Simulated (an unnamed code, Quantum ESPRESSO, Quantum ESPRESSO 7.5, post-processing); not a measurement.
**honeycomb InP, 1 layer in an electric field**

How does honeycomb InP, 1 layer respond to a gate-like field without added charge?

Main program and level: Quantum ESPRESSO 7.5; plane-wave DFT, RPBE, GBRV ultrasoft pseudopotentials made under PBE (geometry and cross-check by the unnamed code with PAW datasets; geometry under PBE).

This is a report of a sequence of runs, with most program output left out.

### 1. Starting point

The cell holds 2 atoms: 1 P and 1 In. Its edges and angles: a = 4.250 Å, b = 4.250 Å, c = 17.500 Å, α = 90.0°, β = 90.0°, γ = 120.0°. It derives from InP. Vacuum lies along c.

This sheet is a model structure: its symmetry is held, and its stability is not tested here.

### 2. Geometry from the unnamed code

The geometry comes first, from a plane-wave PAW code, so that the later runs on this slab share one structure.

File input.yaml:

```yaml
crystal:
  lattice:
    - [4.25, 0.0, 0.0]
    - [-2.125, 3.6806079661, 0.0]
    - [0.0, 0.0, 17.5]
  atoms:
    - { symbol: P, position: [0.6666666667, 0.3333333333, 0.4857142857] }
    - { symbol: In, position: [0.3333333333, 0.6666666667, 0.5142857143] }
kpoints:
  mp_grid: { grid: [6, 6, 1] }
hamiltonian:
  xc: pbe
scf:
  occupations: { method: fermi_dirac, width: 0.05 }
  convergence: { dr2_threshold: 1.0e-08 }
efield:
  axis: 3
  dipole_correction: true
  ramp_position: 0.97
  ramp_width: 0.04
relax:
  f_tol: 0.01
  cell: { fix: [c, alpha, beta] }
output:
  write_potential: true
  write_density: true
  volumetric_format: npy
```

Started as:

```
> dft run input.yaml --threads 2 --pin off --max-ram 4096MiB --backend cpu --events-out ev --progress --plain --runs-dir out
```

It took 5.5 s on 2 threads of Arm Neoverse V1, shared host; peak memory 0.42 GiB.

Relaxation path:

| step | energy less that of the first step (eV) | largest force component (eV/Å) | pressure (GPa) | volume (Å³) |
| --- | --- | --- | --- | --- |
| 1 | 0.0000 | 0.0393 | -0.20 | 273.75 |
| 2 | -0.0034 | 0.0137 | -0.05 | 270.81 |
| 3 | -0.0037 | 0.0010 | 0.00 | 269.94 |
| 4* | -0.0035 | 0.0010 | 0.00 | 269.94 |

Relaxation steps marked * repeat the geometry before them on a plane-wave basis chosen anew for their cell, so energy and pressure can jump there.

| cell as run | before | after | change |
| --- | --- | --- | --- |
| a (Å) | 4.250 | 4.220 | -0.7 % |
| b (Å) | 4.250 | 4.220 | -0.7 % |

Final coordinates:

```cif
data_structure
_symmetry_space_group_name_H-M 'P 1'
_symmetry_Int_Tables_number 1
_cell_length_a 4.2203
_cell_length_b 4.2203
_cell_length_c 17.5000
_cell_angle_alpha 90.000
_cell_angle_beta 90.000
_cell_angle_gamma 120.000
_cell_volume 269.94
loop_
_atom_site_label
_atom_site_type_symbol
_atom_site_fract_x
_atom_site_fract_y
_atom_site_fract_z
_atom_site_occupancy
P1 P 0.66667 0.33333 0.48578 1
In2 In 0.33333 0.66667 0.51422 1
```

Numbers from this step:

- free energy: -6353.1287 eV
- Fermi energy: -2.416 eV
- gap by band count: 1.056 eV
- symmetry operations: 6
- dipole along the normal: 0.08518 e·Å
- vacuum level at the upper face over a Fermi level inside the gap: 4.104 eV
- vacuum level at the lower face over a Fermi level inside the gap: 5.104 eV

### 3. Ground state: no field

The zero-field run is the reference. tefield and dipfield are on already, so that all runs share k-points and boundary.

Level of this step: plane-wave DFT, RPBE, GBRV ultrasoft pseudopotentials made under PBE (Quantum ESPRESSO 7.5). input_dft overrides the functional of the files.

File f0.in:

```
&control
  prefix = 'f0'
  outdir = './out'
  pseudo_dir = './pseudo'
  calculation = 'scf'
  tprnfor = .true.
  tefield = .true.
  dipfield = .true.
/
&system
  ibrav = 0
  nat = 2
  ntyp = 2
  ecutwfc = 40
  ecutrho = 200
  input_dft = 'rpbe'
  occupations = 'smearing'
  smearing = 'fd'
  degauss = 0.004
  edir = 3
  emaxpos = 0.97
  eopreg = 0.04
  eamp = 0.0
/
&electrons
  conv_thr = 1e-09
  mixing_beta = 0.4
  electron_maxstep = 120
  mixing_mode = 'plain'
/
ATOMIC_SPECIES
  P   30.9738  p_pbe_v1.5.uspp.F.UPF
  In  114.8180  in_pbe_v1.4.uspp.F.UPF
CELL_PARAMETERS angstrom
  4.22032262281796 0.00000000000000 -0.00000000000000
  -2.11016131140898 3.65490660352653 -0.00000000000000
  -0.00000000000000 -0.00000000000000 17.50000000000000
ATOMIC_POSITIONS crystal
  P   0.666666666667 0.333333333333 0.485775125302
  In  0.333333333333 0.666666666667 0.514224874698
K_POINTS automatic
  6 6 1 0 0 0
```

Started as:

```
> OMP_NUM_THREADS=1 mpirun -n 2 pw.x -nk 2 -in f0.in > f0.out
```

Numbers from this step:

- free energy: -2028.1360 eV
- Fermi energy: -2.275 eV
- dipole along the normal: 0.09034 e·Å
- valence top, on the run's zero: -2.867 eV
- conduction bottom, on the run's zero: -1.724 eV
- gap by band count: 1.143 eV

The run needed 11 iterations to bring the estimated error under 1e-09 Ry; the largest force on any atom, held or free, is 0.04 eV/Å.

### 4. Potential by pp.x

plot_num = 11 writes the bare and Hartree potential. It leaves out exchange and correlation, which fade slowly, so it flattens close to the surface.

File f0.pot.in:

```
&inputpp
  prefix = 'f0'
  outdir = './out'
  filplot = 'f0.pot.dat'
  plot_num = 11
/
```

Started as:

```
> OMP_NUM_THREADS=1 mpirun -n 2 pp.x -in f0.pot.in > f0.pot.out
```

Numbers from this step:

* slope of the potential above: 1.12e-4 eV/Å
* upper vacuum line continued to the top atoms, over the valence top: 4.514 eV
* slope of the potential below: -4.07e-5 eV/Å
* lower vacuum line continued to the bottom atoms, over the valence top: 5.574 eV
* vacuum level at the upper face over the valence top of the mesh: 4.515 eV
* vacuum level at the lower face over the valence top of the mesh: 5.575 eV

The vacuum is flat to 0.1 meV/Å, so its level is well defined. Inside the slab the curve depends on the local part of the pseudopotentials; only the vacuum level has a meaning of its own.

### 5. Band structure: no field

A bands run reads the converged density and follows the path given under K_POINTS.

f0.bands.in is the input of step 3 with these lines changed:

```diff
@@ -1,7 +1,6 @@
 &control
-  prefix = 'f0'
+  prefix = 'f0.bands'
   outdir = './out'
   pseudo_dir = './pseudo'
-  calculation = 'scf'
-  tprnfor = .true.
+  calculation = 'bands'
   tefield = .true.
@@ -23,8 +22,9 @@
   eamp = 0.0
+  nbnd = 15
 /
 &electrons
-  conv_thr = 1e-09
+  conv_thr = 1e-07
   mixing_beta = 0.4
   electron_maxstep = 120
-  mixing_mode = 'plain'
+  mixing_mode = 'local-TF'
 /
@@ -40,3 +40,7 @@
   In  0.333333333333 0.666666666667 0.514224874698
-K_POINTS automatic
-  6 6 1 0 0 0
+K_POINTS crystal_b
+4
+  0.0000000000 0.0000000000 0.0000000000 14
+  0.5000000000 0.0000000000 0.0000000000 14
+  0.3333333333 0.3333333333 0.0000000000 14
+  0.0000000000 0.0000000000 0.0000000000 1
```

Started as:

```
> cp -r out/f0.save out/f0.bands.save
> cp out/f0.xml out/f0.bands.xml
> OMP_NUM_THREADS=1 mpirun -n 2 pw.x -nk 2 -in f0.bands.in > f0.bands.out
```

Band numbers count within the set of bands kept for display. Electronic bands along the path, in eV, zero at the highest filled level of the SCF mesh; v1 is the highest filled band, c1 the lowest empty one:

| point | v3 | v2 | v1 | c1 | c2 | c3 | c4 |
| --- | --- | --- | --- | --- | --- | --- | --- |
| Γ | -1.92 | -0.19 | -0.19 | 1.14 | 3.46 | 4.80 | 5.01 |
| halfway | -3.26 | -1.11 | -0.92 | 2.50 | 3.58 | 4.96 | 5.50 |
| M | -5.08 | -1.47 | -0.34 | 2.06 | 2.90 | 6.04 | 6.68 |
| halfway | -5.06 | -2.24 | -0.17 | 2.22 | 3.98 | 6.00 | 6.68 |
| K | -5.08 | -2.80 | 0.00 | 2.20 | 5.45 | 5.50 | 6.74 |
| halfway | -3.60 | -1.43 | -0.94 | 2.81 | 4.14 | 4.73 | 5.36 |
| Γ | -1.92 | -0.19 | -0.19 | 1.14 | 3.46 | 4.80 | 5.01 |

Along this path the valence top lies at K and the conduction bottom at Γ.

### 6. Ground state: field 0.1 V/Å

eamp is the field in Hartree atomic units (1 a.u. = 51.42 V/Å). With dipfield on, it is the field in the vacuum beside an isolated sheet. The run starts from the density of the one before.

f1.in is the input of step 3 with these lines changed:

```diff
@@ -1,3 +1,3 @@
 &control
-  prefix = 'f0'
+  prefix = 'f1'
   outdir = './out'
@@ -22,3 +22,3 @@
   eopreg = 0.04
-  eamp = 0.0
+  eamp = 0.00194469
 /
@@ -29,2 +29,3 @@
   mixing_mode = 'plain'
+  startingpot = 'file'
 /
```

Started as:

```
> cp -r out/f0.save out/f1.save
> OMP_NUM_THREADS=1 mpirun -n 2 pw.x -nk 2 -in f1.in > f1.out
```

This step gave:

- free energy: -2028.1464 eV
- Fermi energy: -2.258 eV
- dipole along the normal: 0.1178 e·Å
- valence top, on the run's zero: -2.849 eV
- conduction bottom, on the run's zero: -1.709 eV
- gap by band count: 1.140 eV

The dipole goes from 0.0903 to 0.1178 e Å, 0.2744 e Å per V/Å.

### 7. Potential by pp.x

File f1.pot.in:

```
&inputpp
  prefix = 'f1'
  outdir = './out'
  filplot = 'f1.pot.dat'
  plot_num = 11
/
```

Started as:

```
> OMP_NUM_THREADS=1 mpirun -n 2 pp.x -in f1.pot.in > f1.pot.out
```

Read from the output:

```
slope of the potential above                                          : 0.1001 eV/Å
upper vacuum line continued to the top atoms, over the valence top    : 4.373 eV
slope of the potential below                                          : 0.09995 eV/Å
lower vacuum line continued to the bottom atoms, over the valence top : 5.705 eV
```

The slope in the vacuum is 0.100 eV/Å for an applied 0.10 V/Å, as it should be.

### 8. SCF with pw.x: field 0.2 V/Å

f2.in is the input of step 6 with these lines changed:

```diff
@@ -1,3 +1,3 @@
 &control
-  prefix = 'f1'
+  prefix = 'f2'
   outdir = './out'
@@ -22,3 +22,3 @@
   eopreg = 0.04
-  eamp = 0.00194469
+  eamp = 0.00388938
 /
```

Started as:

```
> cp -r out/f0.save out/f2.save
> OMP_NUM_THREADS=1 mpirun -n 2 pw.x -nk 2 -in f2.in > f2.out
```

Read from the output:

```
free energy                          : -2028.1596 eV
Fermi energy                         : -2.243 eV
dipole along the normal              : 0.1451 e·Å
valence top, on the run's zero       : -2.832 eV
conduction bottom, on the run's zero : -1.695 eV
gap by band count                    : 1.137 eV
```

The dipole goes from 0.0903 to 0.1451 e Å, 0.2739 e Å per V/Å.

### 9. Potential by pp.x

File f2.pot.in:

```
&inputpp
  prefix = 'f2'
  outdir = './out'
  filplot = 'f2.pot.dat'
  plot_num = 11
/
```

Started as:

```
> OMP_NUM_THREADS=1 mpirun -n 2 pp.x -in f2.pot.in > f2.pot.out
```

Numbers from this step:

| Property | Result |
| --- | --- |
| slope of the potential above | 0.2001 eV/Å |
| upper vacuum line continued to the top atoms, over the valence top | 4.234 eV |
| slope of the potential below | 0.1999 eV/Å |
| lower vacuum line continued to the bottom atoms, over the valence top | 5.837 eV |

The slope in the vacuum is 0.200 eV/Å for an applied 0.20 V/Å, as it should be.

### 10. Band structure: field 0.2 V/Å

f2.bands.in is the input of step 5 with these lines changed:

```diff
@@ -1,3 +1,3 @@
 &control
-  prefix = 'f0.bands'
+  prefix = 'f2.bands'
   outdir = './out'
@@ -21,3 +21,3 @@
   eopreg = 0.04
-  eamp = 0.0
+  eamp = 0.00388938
   nbnd = 15
```

Started as:

```
> cp -r out/f2.save out/f2.bands.save
> cp out/f2.xml out/f2.bands.xml
> OMP_NUM_THREADS=1 mpirun -n 2 pw.x -nk 2 -in f2.bands.in > f2.bands.out
```

Band numbers count within the set of bands kept for display. Electronic bands along the path, in eV, zero at the highest filled level of the SCF mesh; v1 is the highest filled band, c1 the lowest empty one:

| point | v3 | v2 | v1 | c1 | c2 | c3 | c4 |
| --- | --- | --- | --- | --- | --- | --- | --- |
| Γ | -1.90 | -0.18 | -0.18 | 1.14 | 3.65 | 4.52 | 5.02 |
| halfway | -3.25 | -1.11 | -0.92 | 2.51 | 3.66 | 4.95 | 5.51 |
| M | -5.08 | -1.47 | -0.34 | 2.08 | 2.92 | 6.24 | 6.73 |
| halfway | -5.05 | -2.23 | -0.17 | 2.25 | 3.99 | 6.10 | 6.74 |
| K | -5.08 | -2.79 | 0.00 | 2.23 | 5.44 | 5.55 | 6.87 |
| halfway | -3.59 | -1.42 | -0.94 | 2.85 | 4.17 | 4.76 | 5.38 |
| Γ | -1.90 | -0.18 | -0.18 | 1.14 | 3.65 | 4.52 | 5.02 |

Upper empty bands that drop with the field can be states of the vacuum, held by the sawtooth; they depend on the cell's width.

Along this path the valence top lies at K and the conduction bottom at Γ.

### 11. SCF with pw.x: field -0.2 V/Å

f3.in is the input of step 8 with these lines changed:

```diff
@@ -1,3 +1,3 @@
 &control
-  prefix = 'f2'
+  prefix = 'f3'
   outdir = './out'
@@ -22,3 +22,3 @@
   eopreg = 0.04
-  eamp = 0.00388938
+  eamp = -0.00388938
 /
```

Started as:

```
> cp -r out/f0.save out/f3.save
> OMP_NUM_THREADS=1 mpirun -n 2 pw.x -nk 2 -in f3.in > f3.out
```

This step gave:

- free energy: -2028.1234 eV
- Fermi energy: -2.314 eV
- dipole along the normal: 0.03525 e·Å
- valence top, on the run's zero: -2.908 eV
- conduction bottom, on the run's zero: -1.760 eV
- gap by band count: 1.147 eV

The dipole goes from 0.0903 to 0.0352 e Å, 0.2754 e Å per V/Å.

### 12. Potential by pp.x

File f3.pot.in:

```
&inputpp
  prefix = 'f3'
  outdir = './out'
  filplot = 'f3.pot.dat'
  plot_num = 11
/
```

Started as:

```
> OMP_NUM_THREADS=1 mpirun -n 2 pp.x -in f3.pot.in > f3.pot.out
```

This step gave:

| Property | Result |
| --- | --- |
| slope of the potential above | -0.1998 eV/Å |
| upper vacuum line continued to the top atoms, over the valence top | 4.804 eV |
| slope of the potential below | -0.2000 eV/Å |
| lower vacuum line continued to the bottom atoms, over the valence top | 5.318 eV |

The slope in the vacuum is -0.200 eV/Å for an applied -0.20 V/Å, as it should be.

Each curve counts from the valence top of its own run.

The runs together. Potential energy against z:

| z (Å) | potential at 0 V/Å (eV) | potential at 0.1 V/Å (eV) | potential at 0.2 V/Å (eV) | potential at -0.2 V/Å (eV) |
| --- | --- | --- | --- | --- |
| 0.0 | 5.31 | 4.95 | 4.59 | 6.04 |
| 0.5 | 5.57 | 4.91 | 4.24 | 6.92 |
| 1.0 | 5.57 | 4.96 | 4.34 | 6.82 |
| 1.5 | 5.57 | 5.01 | 4.44 | 6.72 |
| 2.0 | 5.57 | 5.06 | 4.54 | 6.62 |
| 2.5 | 5.57 | 5.11 | 4.64 | 6.52 |
| 3.0 | 5.57 | 5.16 | 4.74 | 6.42 |
| 3.5 | 5.57 | 5.21 | 4.84 | 6.32 |
| 4.0 | 5.57 | 5.26 | 4.94 | 6.22 |
| 4.5 | 5.57 | 5.30 | 5.04 | 6.12 |
| 5.0 | 5.57 | 5.35 | 5.13 | 6.02 |
| 5.5 | 5.56 | 5.39 | 5.23 | 5.91 |
| 6.0 | 5.54 | 5.41 | 5.29 | 5.78 |
| 6.5 | 5.42 | 5.34 | 5.27 | 5.58 |
| 7.0 | 4.99 | 4.95 | 4.91 | 5.07 |
| 7.5 | 3.26 | 3.25 | 3.23 | 3.28 |
| 8.0 | -3.11 | -3.11 | -3.12 | -3.11 |
| 8.5 | -13.4 | -13.4 | -13.4 | -13.4 |
| 9.0 | -12.6 | -12.5 | -12.5 | -12.6 |
| 9.5 | -4.74 | -4.74 | -4.73 | -4.75 |
| 10.0 | 1.82 | 1.84 | 1.85 | 1.80 |
| 10.5 | 3.82 | 3.85 | 3.88 | 3.75 |
| 11.0 | 4.31 | 4.38 | 4.45 | 4.18 |
| 11.5 | 4.46 | 4.57 | 4.68 | 4.23 |
| 12.0 | 4.50 | 4.66 | 4.82 | 4.18 |
| 12.5 | 4.51 | 4.72 | 4.93 | 4.10 |
| 13.0 | 4.51 | 4.77 | 5.03 | 4.00 |
| 13.5 | 4.51 | 4.82 | 5.13 | 3.90 |
| 14.0 | 4.51 | 4.87 | 5.24 | 3.80 |
| 14.5 | 4.51 | 4.92 | 5.34 | 3.70 |
| 15.0 | 4.51 | 4.97 | 5.44 | 3.60 |
| 15.5 | 4.51 | 5.02 | 5.54 | 3.50 |
| 16.0 | 4.51 | 5.07 | 5.64 | 3.40 |
| 16.5 | 4.51 | 5.12 | 5.74 | 3.30 |
| 17.0 | 4.58 | 5.15 | 5.73 | 3.44 |

### 13. Bands along a path: field -0.2 V/Å

f3.bands.in is the input of step 10 with these lines changed:

```diff
@@ -1,3 +1,3 @@
 &control
-  prefix = 'f2.bands'
+  prefix = 'f3.bands'
   outdir = './out'
@@ -21,3 +21,3 @@
   eopreg = 0.04
-  eamp = 0.00388938
+  eamp = -0.00388938
   nbnd = 15
```

Started as:

```
> cp -r out/f3.save out/f3.bands.save
> cp out/f3.xml out/f3.bands.xml
> OMP_NUM_THREADS=1 mpirun -n 2 pw.x -nk 2 -in f3.bands.in > f3.bands.out
```

Band numbers count within the set of bands kept for display. Electronic bands along the path, in eV, zero at the highest filled level of the SCF mesh; v1 is the highest filled band, c1 the lowest empty one:

| point | v3 | v2 | v1 | c1 | c2 | c3 | c4 |
| --- | --- | --- | --- | --- | --- | --- | --- |
| Γ | -1.94 | -0.19 | -0.19 | 1.15 | 3.17 | 4.23 | 5.01 |
| halfway | -3.27 | -1.12 | -0.93 | 2.48 | 3.48 | 4.50 | 5.38 |
| M | -5.09 | -1.47 | -0.34 | 2.04 | 2.89 | 5.78 | 6.31 |
| halfway | -5.06 | -2.24 | -0.17 | 2.19 | 3.97 | 5.83 | 6.42 |
| K | -5.09 | -2.80 | 0.00 | 2.16 | 5.43 | 5.47 | 6.54 |
| halfway | -3.60 | -1.43 | -0.95 | 2.76 | 4.06 | 4.58 | 4.99 |
| Γ | -1.94 | -0.19 | -0.19 | 1.15 | 3.17 | 4.23 | 5.01 |

Upper empty bands that drop with the field can be states of the vacuum, held by the sawtooth; they depend on the cell's width.

Along this path the valence top lies at K and the conduction bottom at Γ.

### 14. Valence density

plot_num = 0 writes the valence density.

File f0.rho.in:

```
&inputpp
  prefix = 'f0'
  outdir = './out'
  filplot = 'f0.rho.dat'
  plot_num = 0
/
```

Started as:

```
> OMP_NUM_THREADS=1 mpirun -n 2 pp.x -in f0.rho.in > f0.rho.out
```

Read from the output:

| Item | Value |
| --- | --- |
| electrons by integration | 18.00 e |

Mean over planes. Table of valence density, planar mean by z:

| z (Å) | valence density, planar mean (e/Å³) |
| --- | --- |
| 4 | 6.5e-6 |
| 5 | 1.1e-4 |
| 6 | 0.00161 |
| 7 | 0.0243 |
| 8 | 0.227 |
| 9 | 0.905 |
| 10 | 0.0918 |
| 11 | 0.00687 |
| 12 | 5.9e-4 |
| 13 | 4.9e-5 |

Valence density in the ca plane at fractional y = 0.333, with atoms of P within 0.2 Å of it. It is the smooth field of the valence electrons, not physical close to the nuclei.

Ten steps, logarithmic in the rise over the least value, from '0' (0.00 × 1e-1 e/Å³) to '9' (8.75 × 1e-1 e/Å³), each cell a mean:
```
00000000000000001246788764310000000000000000
00000000000000001368999865310000000000000000
00000000000000012468998875310000000000000000
00000000000000012478898975310000000000000000
00000000000000001368999875310000000000000000
00000000000000001246788764310000000000000000
00000000000000000134677654210000000000000000
00000000000000000123566654210000000000000000
00000000000000000123566654210000000000000000
00000000000000000134567654210000000000000000
```
Columns run along c (17.5 Å), rows up along a (4.2 Å). Atoms in or near the plane, at fractional coordinates: P at (0.49, 0.67).

The density integrates to 18.000 electrons, as the 18 of the input ask.

### 15. Valence density

File f2.rho.in:

```
&inputpp
  prefix = 'f2'
  outdir = './out'
  filplot = 'f2.rho.dat'
  plot_num = 0
/
```

Started as:

```
> OMP_NUM_THREADS=1 mpirun -n 2 pp.x -in f2.rho.in > f2.rho.out
```

### 16. Charge moved by a field of 0.2 V/Å

Numbers from this step:

| Item | Value |
| --- | --- |
| largest charge moved across a plane | 0.001089 e/Å² |
| dipole step | -0.6425 eV |

Table of planar mean by z:

z (Å), planar mean (e/Å³) and a bar from the least value:
```
        2    0.00000 #################
        3    0.00000 #################
        4    0.00000 #################
        5    0.00002 #################
        6    0.00012 ####################
        7    0.00057 ##############################
        8    0.00031 ########################
        9    0.00014 ####################
       10   -0.00073 
       11   -0.00033 #########
       12   -0.00007 ###############
       13   -0.00001 #################
       14    0.00000 #################
       15    0.00000 #################
       16    0.00000 #################
```

Running integral, electrons below z against z:

| z (Å) | running integral, electrons below z (e/Å²) |
| --- | --- |
| 2 | 1.1e-8 |
| 3 | 1.2e-7 |
| 4 | 1.2e-6 |
| 5 | 1.0e-5 |
| 6 | 7.5e-5 |
| 7 | 4.1e-4 |
| 8 | 0.00102 |
| 9 | 0.00108 |
| 10 | 7.5e-4 |
| 11 | 1.8e-4 |
| 12 | 3.2e-5 |
| 13 | 4.2e-6 |
| 14 | 4.5e-7 |
| 15 | 4.5e-8 |

(Part 1 of 2 ends here.)

[Logs are printed without paths, hosts, clocks, repeated set-up lines and the standing remarks that a program may print on its own settings, such as how far it seeks lower states.]

[Hosts, paths, dates, database ids (printed as entryN), source tags and the programs' standing remarks are cut or masked in the printed files.]

[Maps of the electrostatic potential energy from the unnamed code leave out the sawtooth potential of an applied field or a dipole correction, so their vacuum need not be flat; planar profiles and work functions include it.]
